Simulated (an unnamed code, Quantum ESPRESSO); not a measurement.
# Conductance against width: vacuum gaps between two Al(100) faces, part 2 of 6

Aim: how the conductance falls as the barrier grows, for vacuum gaps between two Al(100) faces.

Quantum ESPRESSO 7.5; plane-wave DFT, PBE, GBRV ultrasoft pseudopotentials; cross-check by the unnamed code with PAW datasets.

So far. Step 2 (Self-consistent run, 3 Å): The run needed 26 iterations to bring the estimated error under 1e-07 Ry; the largest force on any atom, held or free, is 0.60 eV/Å.

### Step 3. The open system, 3 Å

Level of this step: transmission by pwcond, lead and junction from one cell; plane-wave DFT, PBE, GBRV ultrasoft pseudopotentials (Quantum ESPRESSO).

prefixt takes both regions from one run: the lead from 0 to bdl, the scattering region from bdl to bds (units of alat). ikind = 1 puts the same lead on both sides. The program's T_tot counts both spins in a run without spin; the tables below give T per spin.

The input, j0.cond.in:

```
&inputcond
  outdir = './out'
  prefixt = 'j0.scf'
  tran_file = 'j0.cond.dat'
  bdl = 2.8284271247
  bds = 8.8283331790
  ikind = 1
  ewind = 4.0
  epsproj = 1e-05
  nz1 = 7
  energy0 = 0.4
  denergy = -0.4
/
45
  0.00000000 0.00000000 0.00390625
  0.00000000 0.06250000 0.01562500
  0.00000000 0.12500000 0.01562500
  0.00000000 0.18750000 0.01562500
  0.00000000 0.25000000 0.01562500
  0.00000000 0.31250000 0.01562500
  0.00000000 0.37500000 0.01562500
  0.00000000 0.43750000 0.01562500
  0.00000000 0.50000000 0.00781250
  0.06250000 0.06250000 0.01562500
  0.06250000 0.12500000 0.03125000
  0.06250000 0.18750000 0.03125000
  0.06250000 0.25000000 0.03125000
  0.06250000 0.31250000 0.03125000
  0.06250000 0.37500000 0.03125000
  0.06250000 0.43750000 0.03125000
  0.06250000 0.50000000 0.01562500
  0.12500000 0.12500000 0.01562500
  0.12500000 0.18750000 0.03125000
  0.12500000 0.25000000 0.03125000
  0.12500000 0.31250000 0.03125000
  0.12500000 0.37500000 0.03125000
  0.12500000 0.43750000 0.03125000
  0.12500000 0.50000000 0.01562500
  0.18750000 0.18750000 0.01562500
  0.18750000 0.25000000 0.03125000
  0.18750000 0.31250000 0.03125000
  0.18750000 0.37500000 0.03125000
  0.18750000 0.43750000 0.03125000
  0.18750000 0.50000000 0.01562500
  0.25000000 0.25000000 0.01562500
  0.25000000 0.31250000 0.03125000
  0.25000000 0.37500000 0.03125000
  0.25000000 0.43750000 0.03125000
  0.25000000 0.50000000 0.01562500
  0.31250000 0.31250000 0.01562500
  0.31250000 0.37500000 0.03125000
  0.31250000 0.43750000 0.03125000
  0.31250000 0.50000000 0.01562500
  0.37500000 0.37500000 0.01562500
  0.37500000 0.43750000 0.03125000
  0.37500000 0.50000000 0.01562500
  0.43750000 0.43750000 0.01562500
  0.43750000 0.50000000 0.01562500
  0.50000000 0.50000000 0.00390625
3
```

Command:

```bash
> OMP_NUM_THREADS=1 mpirun -n 4 pwcond.x -in j0.cond.in > j0.cond.out
```

The log of the run:

```text
[banner, memory and clock lines left out]
Program PWCOND v.7.5 starts

          URL

     ./out/j0.scf.save/

     IMPORTANT: XC functional enforced from input :
     Exchange-correlation= PBE
                           (   1   4   3   4   0   0   0)
     Any further DFT definition will be discarded
     Please, verify this is what you really want

     Reading collected, re-writing distributed wavefunctions

===== INPUT FILE containing all the regions =====

     GEOMETRY:

     lattice parameter (alat)  =       5.3984  a.u.
     the volume                =    1388.9110 (a.u.)^3
     the cross section         =      29.1427 (a.u.)^2
     l of the unit cell        =       8.8283 (alat)
     number of atoms/cell      =           12
     number of atomic types    =            1

     crystal axes: (cart. coord. in units of alat)
               a(1) = (  1.0000  0.0000  0.0000 )
               a(2) = (  0.0000  1.0000  0.0000 )
               a(3) = (  0.0000  0.0000  8.8283 )

   Cartesian axes

     site n.     atom                  positions (alat units)
          1        Al     tau(  1)=(  0.0000  0.0000  8.8283  )
          2        Al     tau(  2)=(  0.5000  0.5000  0.7071  )
          3        Al     tau(  3)=(  0.0000  0.0000  1.4142  )
          4        Al     tau(  4)=(  0.5000  0.5000  2.1213  )
          5        Al     tau(  5)=(  0.0000  0.0000  2.8284  )
          6        Al     tau(  6)=(  0.5000  0.5000  3.5355  )
          7        Al     tau(  7)=(  0.0000  0.0000  4.5857  )
          8        Al     tau(  8)=(  0.5000  0.5000  5.2928  )
          9        Al     tau(  9)=(  0.0000  0.0000  5.9999  )
         10        Al     tau( 10)=(  0.5000  0.5000  6.7070  )
         11        Al     tau( 11)=(  0.0000  0.0000  7.4141  )
         12        Al     tau( 12)=(  0.5000  0.5000  8.1212  )

     nr1s                      =           24
     nr2s                      =           24
     nr3s                      =          192
     nr1sx                     =           24
     nr2sx                     =           24
     nr3sx                     =          192
     nr1                       =           25
     nr2                       =           25
     nr3                       =          216
     nr1x                      =           25
     nr2x                      =           25
     nr3x                      =          216

 _______________________________
  Radii of nonlocal spheres:

     type       ibeta     ang. mom.          radius (alat units)
       Al         1         0                    0.3554
       Al         2         1                    0.3554
       Al         3         2                    0.3554
----- General information -----

--- T calc. with identical leads (ikind=1) ---

     nrx                       =           24
     nry                       =           24
     nz1                       =            7

     energy0               =         4.0E-01
     denergy               =        -4.0E-01
     nenergy               =          3
     ecut2d                =         4.0E+01
     ewind                 =         4.0E+00
     epsproj               =         1.0E-05

     number of k_|| points=   45
                       cryst. coord.
        k(    1) = (   0.0000000   0.0000000), wk =   0.0039062
        k(    2) = (   0.0000000   0.0625000), wk =   0.0156250
        k(    3) = (   0.0000000   0.1250000), wk =   0.0156250
        k(    4) = (   0.0000000   0.1875000), wk =   0.0156250
        k(    5) = (   0.0000000   0.2500000), wk =   0.0156250
        k(    6) = (   0.0000000   0.3125000), wk =   0.0156250
        k(    7) = (   0.0000000   0.3750000), wk =   0.0156250
        k(    8) = (   0.0000000   0.4375000), wk =   0.0156250
        k(    9) = (   0.0000000   0.5000000), wk =   0.0078125
        k(   10) = (   0.0625000   0.0625000), wk =   0.0156250
        k(   11) = (   0.0625000   0.1250000), wk =   0.0312500
        k(   12) = (   0.0625000   0.1875000), wk =   0.0312500
        k(   13) = (   0.0625000   0.2500000), wk =   0.0312500
        k(   14) = (   0.0625000   0.3125000), wk =   0.0312500
        k(   15) = (   0.0625000   0.3750000), wk =   0.0312500
        k(   16) = (   0.0625000   0.4375000), wk =   0.0312500
        k(   17) = (   0.0625000   0.5000000), wk =   0.0156250
        k(   18) = (   0.1250000   0.1250000), wk =   0.0156250
        k(   19) = (   0.1250000   0.1875000), wk =   0.0312500
        k(   20) = (   0.1250000   0.2500000), wk =   0.0312500
        k(   21) = (   0.1250000   0.3125000), wk =   0.0312500
        k(   22) = (   0.1250000   0.3750000), wk =   0.0312500
        k(   23) = (   0.1250000   0.4375000), wk =   0.0312500
        k(   24) = (   0.1250000   0.5000000), wk =   0.0156250
        k(   25) = (   0.1875000   0.1875000), wk =   0.0156250
        k(   26) = (   0.1875000   0.2500000), wk =   0.0312500
        k(   27) = (   0.1875000   0.3125000), wk =   0.0312500
        k(   28) = (   0.1875000   0.3750000), wk =   0.0312500
        k(   29) = (   0.1875000   0.4375000), wk =   0.0312500
        k(   30) = (   0.1875000   0.5000000), wk =   0.0156250
        k(   31) = (   0.2500000   0.2500000), wk =   0.0156250
        k(   32) = (   0.2500000   0.3125000), wk =   0.0312500
        k(   33) = (   0.2500000   0.3750000), wk =   0.0312500
        k(   34) = (   0.2500000   0.4375000), wk =   0.0312500
        k(   35) = (   0.2500000   0.5000000), wk =   0.0156250
        k(   36) = (   0.3125000   0.3125000), wk =   0.0156250
        k(   37) = (   0.3125000   0.3750000), wk =   0.0312500
        k(   38) = (   0.3125000   0.4375000), wk =   0.0312500
        k(   39) = (   0.3125000   0.5000000), wk =   0.0156250
        k(   40) = (   0.3750000   0.3750000), wk =   0.0156250
        k(   41) = (   0.3750000   0.4375000), wk =   0.0312500
        k(   42) = (   0.3750000   0.5000000), wk =   0.0156250
        k(   43) = (   0.4375000   0.4375000), wk =   0.0156250
        k(   44) = (   0.4375000   0.5000000), wk =   0.0156250
        k(   45) = (   0.5000000   0.5000000), wk =   0.0039062
----- Information about left/right lead -----

     nocros                   =            9
     noins                    =           27
     norb                     =           45
     norbf                    =           81
     nrz                      =           62

      iorb      type   ibeta   ang. mom.   m       position (alat)
        1        1       1        0        1   taunew(   1)=(  0.0000  0.0000  0.0000)
        2        1       2        1        1   taunew(   2)=(  0.0000  0.0000  0.0000)
        3        1       2        1        2   taunew(   3)=(  0.0000  0.0000  0.0000)
[...]
58        1       2        1        3   taunew(  58)=(  0.0000  0.0000  4.5857)
       59        1       3        2        1   taunew(  59)=(  0.0000  0.0000  4.5857)
       60        1       3        2        2   taunew(  60)=(  0.0000  0.0000  4.5857)
       61        1       3        2        3   taunew(  61)=(  0.0000  0.0000  4.5857)
       62        1       3        2        4   taunew(  62)=(  0.0000  0.0000  4.5857)
       63        1       3        2        5   taunew(  63)=(  0.0000  0.0000  4.5857)
       64        1       1        0        1   taunew(  64)=(  0.5000  0.5000  5.2928)
       65        1       2        1        1   taunew(  65)=(  0.5000  0.5000  5.2928)
       66        1       2        1        2   taunew(  66)=(  0.5000  0.5000  5.2928)
       67        1       2        1        3   taunew(  67)=(  0.5000  0.5000  5.2928)
       68        1       3        2        1   taunew(  68)=(  0.5000  0.5000  5.2928)
       69        1       3        2        2   taunew(  69)=(  0.5000  0.5000  5.2928)
       70        1       3        2        3   taunew(  70)=(  0.5000  0.5000  5.2928)
       71        1       3        2        4   taunew(  71)=(  0.5000  0.5000  5.2928)
       72        1       3        2        5   taunew(  72)=(  0.5000  0.5000  5.2928)
       73        1       1        0        1   taunew(  73)=(  0.0000  0.0000  5.9999)
       74        1       2        1        1   taunew(  74)=(  0.0000  0.0000  5.9999)
       75        1       2        1        2   taunew(  75)=(  0.0000  0.0000  5.9999)
       76        1       2        1        3   taunew(  76)=(  0.0000  0.0000  5.9999)
       77        1       3        2        1   taunew(  77)=(  0.0000  0.0000  5.9999)
       78        1       3        2        2   taunew(  78)=(  0.0000  0.0000  5.9999)
       79        1       3        2        3   taunew(  79)=(  0.0000  0.0000  5.9999)
       80        1       3        2        4   taunew(  80)=(  0.0000  0.0000  5.9999)
       81        1       3        2        5   taunew(  81)=(  0.0000  0.0000  5.9999)
 ngper, shell number =           97          16
 ngper, n2d =           97          54
---  E-Ef =    0.4000000  k =    0.0000000   0.0000000
---  ie =          1  ik =          1
 Nchannels of the left tip =            1
 Right moving states:
   k1(2pi/a)   k2(2pi/a)   E-Ef (eV)
   0.2756426  -0.0000016   0.4000000
 Left moving states:
   k1(2pi/a)   k2(2pi/a)   E-Ef (eV)
  -0.2756426  -0.0000016   0.4000000

 to transmit
 Band j to band i transmissions and reflections:
    j         i     |T_ij|^2    |R_ij|^2

    1 -->     1     0.80921     0.19079
   Total T_j, R_j =    0.80921  0.19079

E-Ef(ev), T(x2 spins) =    0.4000000   1.6184117
---  E-Ef =    0.0000000  k =    0.0000000   0.0000000
---  ie =          2  ik =          1
 Nchannels of the left tip =            1
 Right moving states:
   k1(2pi/a)   k2(2pi/a)   E-Ef (eV)
   0.2323767  -0.0000016   0.0000000
 Left moving states:
   k1(2pi/a)   k2(2pi/a)   E-Ef (eV)
  -0.2323767  -0.0000016   0.0000000

 to transmit
 Band j to band i transmissions and reflections:
    j         i     |T_ij|^2    |R_ij|^2

    1 -->     1     0.77168     0.22832
   Total T_j, R_j =    0.77168  0.22832

E-Ef(ev), T(x2 spins) =    0.0000000   1.5433633
---  E-Ef =   -0.4000000  k =    0.0000000   0.0000000
---  ie =          3  ik =          1
 Nchannels of the left tip =            1
 Right moving states:
   k1(2pi/a)   k2(2pi/a)   E-Ef (eV)
   0.1875124  -0.0000016  -0.4000000
 Left moving states:
   k1(2pi/a)   k2(2pi/a)   E-Ef (eV)
  -0.1875124  -0.0000016  -0.4000000

 to transmit
 Band j to band i transmissions and reflections:
    j         i     |T_ij|^2    |R_ij|^2

    1 -->     1     0.71879     0.28121
   Total T_j, R_j =    0.71879  0.28121

E-Ef(ev), T(x2 spins) =   -0.4000000   1.4375878
 ngper, shell number =           95          51
 ngper, n2d =           95          54
[... further energies and points left out ...]
---  E-Ef =    0.4000000  k =    0.5000000   0.5000000
---  ie =          1  ik =         45
 Nchannels of the left tip =            2
 Right moving states:
   k1(2pi/a)   k2(2pi/a)   E-Ef (eV)
   0.2554604  -0.0000019   0.4000000
   0.2554604  -0.0000019   0.4000000
 Left moving states:
   k1(2pi/a)   k2(2pi/a)   E-Ef (eV)
  -0.2554604  -0.0000019   0.4000000
  -0.2554604  -0.0000019   0.4000000

 to transmit
 Band j to band i transmissions and reflections:
    j         i     |T_ij|^2    |R_ij|^2

    1 -->     1     0.28238     0.38074
    1 -->     2     0.00000     0.33688
   Total T_j, R_j =    0.28238  0.71762

    2 -->     1     0.00000     0.33688
    2 -->     2     0.28238     0.38074
   Total T_j, R_j =    0.28238  0.71762

E-Ef(ev), T(x2 spins) =    0.4000000   1.1295071
---  E-Ef =    0.0000000  k =    0.5000000   0.5000000
---  ie =          2  ik =         45
 Nchannels of the left tip =            4
 Right moving states:
   k1(2pi/a)   k2(2pi/a)   E-Ef (eV)
  -0.1242409   0.0000009   0.0000000
  -0.1292860  -0.0000063   0.0000000
   0.1770583  -0.0000019   0.0000000
   0.1770583  -0.0000019   0.0000000
 Left moving states:
   k1(2pi/a)   k2(2pi/a)   E-Ef (eV)
   0.1242409   0.0000009   0.0000000
   0.1292860  -0.0000063   0.0000000
  -0.1770583  -0.0000019   0.0000000
  -0.1770583  -0.0000019   0.0000000

 to transmit
 Band j to band i transmissions and reflections:
    j         i     |T_ij|^2    |R_ij|^2

    1 -->     1     0.06731     0.93269
    1 -->     2     0.00000     0.00000
    1 -->     3     0.00000     0.00000
    1 -->     4     0.00000     0.00000
   Total T_j, R_j =    0.06731  0.93269

    2 -->     1     0.00000     0.00000
    2 -->     2     0.06549     0.93451
    2 -->     3     0.00000     0.00000
    2 -->     4     0.00000     0.00000
   Total T_j, R_j =    0.06549  0.93451

    3 -->     1     0.00000     0.00000
    3 -->     2     0.00000     0.00000
    3 -->     3     0.23824     0.66204
    3 -->     4     0.00000     0.09972
   Total T_j, R_j =    0.23824  0.76176

    4 -->     1     0.00000     0.00000
    4 -->     2     0.00000     0.00000
    4 -->     3     0.00000     0.09972
    4 -->     4     0.23824     0.66204
   Total T_j, R_j =    0.23824  0.76176

E-Ef(ev), T(x2 spins) =    0.0000000   1.2185540
---  E-Ef =   -0.4000000  k =    0.5000000   0.5000000
---  ie =          3  ik =         45
 Nchannels of the left tip =            4
 Right moving states:
   k1(2pi/a)   k2(2pi/a)   E-Ef (eV)
   0.0930540  -0.0000020  -0.4000000
   0.0930540  -0.0000020  -0.4000000
  -0.2604583   0.0000009  -0.4000000
  -0.2638485  -0.0000063  -0.4000000
 Left moving states:
   k1(2pi/a)   k2(2pi/a)   E-Ef (eV)
  -0.0930540  -0.0000020  -0.4000000
  -0.0930540  -0.0000020  -0.4000000
   0.2604583   0.0000009  -0.4000000
   0.2638484  -0.0000063  -0.4000000

 to transmit
 Band j to band i transmissions and reflections:
    j         i     |T_ij|^2    |R_ij|^2

    1 -->     1     0.20405     0.61019
    1 -->     2     0.00000     0.18576
    1 -->     3     0.00000     0.00000
    1 -->     4     0.00000     0.00000
   Total T_j, R_j =    0.20405  0.79595

    2 -->     1     0.00000     0.18576
    2 -->     2     0.20405     0.61019
    2 -->     3     0.00000     0.00000
    2 -->     4     0.00000     0.00000
   Total T_j, R_j =    0.20405  0.79595

    3 -->     1     0.00000     0.00000
    3 -->     2     0.00000     0.00000
    3 -->     3     0.09294     0.90706
    3 -->     4     0.00000     0.00000
   Total T_j, R_j =    0.09294  0.90706

    4 -->     1     0.00000     0.00000
    4 -->     2     0.00000     0.00000
    4 -->     3     0.00000     0.00000
    4 -->     4     0.08900     0.91100
   Total T_j, R_j =    0.08900  0.91100

E-Ef(ev), T(x2 spins) =   -0.4000000   1.1801004
   T_tot     0.40000      0.16649E+01
   T_tot     0.00000      0.15002E+01
   T_tot    -0.40000      0.14846E+01

Note: The following floating-point exceptions are signalling: IEEE_UNDERFLOW_FLAG
Note: The following floating-point exceptions are signalling: IEEE_UNDERFLOW_FLAG
Note: The following floating-point exceptions are signalling: IEEE_UNDERFLOW_FLAG
Note: The following floating-point exceptions are signalling: IEEE_UNDERFLOW_FLAG
```

Numbers from this step:

* lead channels at the Fermi level, one spin: 1.504
* transmission at the Fermi level, one spin: 0.7501
* conductance: 0.7501 G₀

Per spin; mean over the k mesh across the current. Open channels, zone mean against energy, zero at the Fermi level:

```
energy (eV)  open channels, zone mean
     -0.400                      1.58
      0.000                      1.50
      0.400                      1.71
```

Per spin; mean over the k mesh across the current. Table of transmission, zone mean by energy, zero at the Fermi level:

```
energy (eV)  transmission, zone mean
     -0.400                    0.742
      0.000                    0.750
      0.400                    0.832
```

At 0.000 eV; k in fractions of b1, b2. Transmission by k point, the first 40 of 45 rows:

```
    k1      k2    weight        t  channels
     0       0  0.003906   0.7717         1
     0  0.0625   0.01562    0.764         1
     0   0.125   0.01562   0.7396         1
     0  0.1875   0.01562   0.7269         1
     0    0.25   0.01562   0.5403         2
     0  0.3125   0.01562   0.2209         1
     0   0.375   0.01562   0.5161         1
     0  0.4375   0.01562    1.561         2
     0     0.5  0.007812    1.551         2
0.0625  0.0625   0.01562   0.7557         1
0.0625   0.125   0.03125   0.7294         1
0.0625  0.1875   0.03125   0.7082         1
0.0625    0.25   0.03125   0.4957         2
0.0625  0.3125   0.03125   0.1972         1
0.0625   0.375   0.03125   0.5032         1
0.0625  0.4375   0.03125     1.54         2
0.0625     0.5   0.01562    1.533         2
 0.125   0.125   0.01562   0.6952         1
 0.125  0.1875   0.03125   0.6429         1
 0.125    0.25   0.03125   0.2961         2
 0.125  0.3125   0.03125   0.4377         1
 0.125   0.375   0.03125   0.4665         1
 0.125  0.4375   0.03125    1.473         2
 0.125     0.5   0.01562     1.48         2
0.1875  0.1875   0.01562   0.4865         1
0.1875    0.25   0.03125  0.05389         1
0.1875  0.3125   0.03125   0.1799         1
0.1875   0.375   0.03125    1.232         2
0.1875  0.4375   0.03125    1.373         2
0.1875     0.5   0.01562    1.389         2
  0.25    0.25   0.01562  0.05755         1
  0.25  0.3125   0.03125   0.1452         1
  0.25   0.375   0.03125    1.232         2
  0.25  0.4375   0.03125    1.252         2
  0.25     0.5   0.01562    1.251         2
0.3125  0.3125   0.01562    1.131         3
0.3125   0.375   0.03125   0.2308         1
0.3125  0.4375   0.03125    1.106         2
0.3125     0.5   0.01562    1.083         2
 0.375   0.375   0.01562    1.036         3
```

(Continued in part 3 of 6.)

[Logs are printed without paths, hosts, clocks, repeated set-up lines and the standing remarks that a program may print on its own settings, such as how far it seeks lower states.]

[Hosts, paths, dates, database ids (printed as entryN), source tags and the programs' standing remarks are cut or masked in the printed files.]

[Maps of the electrostatic potential energy from the unnamed code leave out the sawtooth potential of an applied field or a dipole correction, so their vacuum need not be flat; planar profiles and work functions include it.]
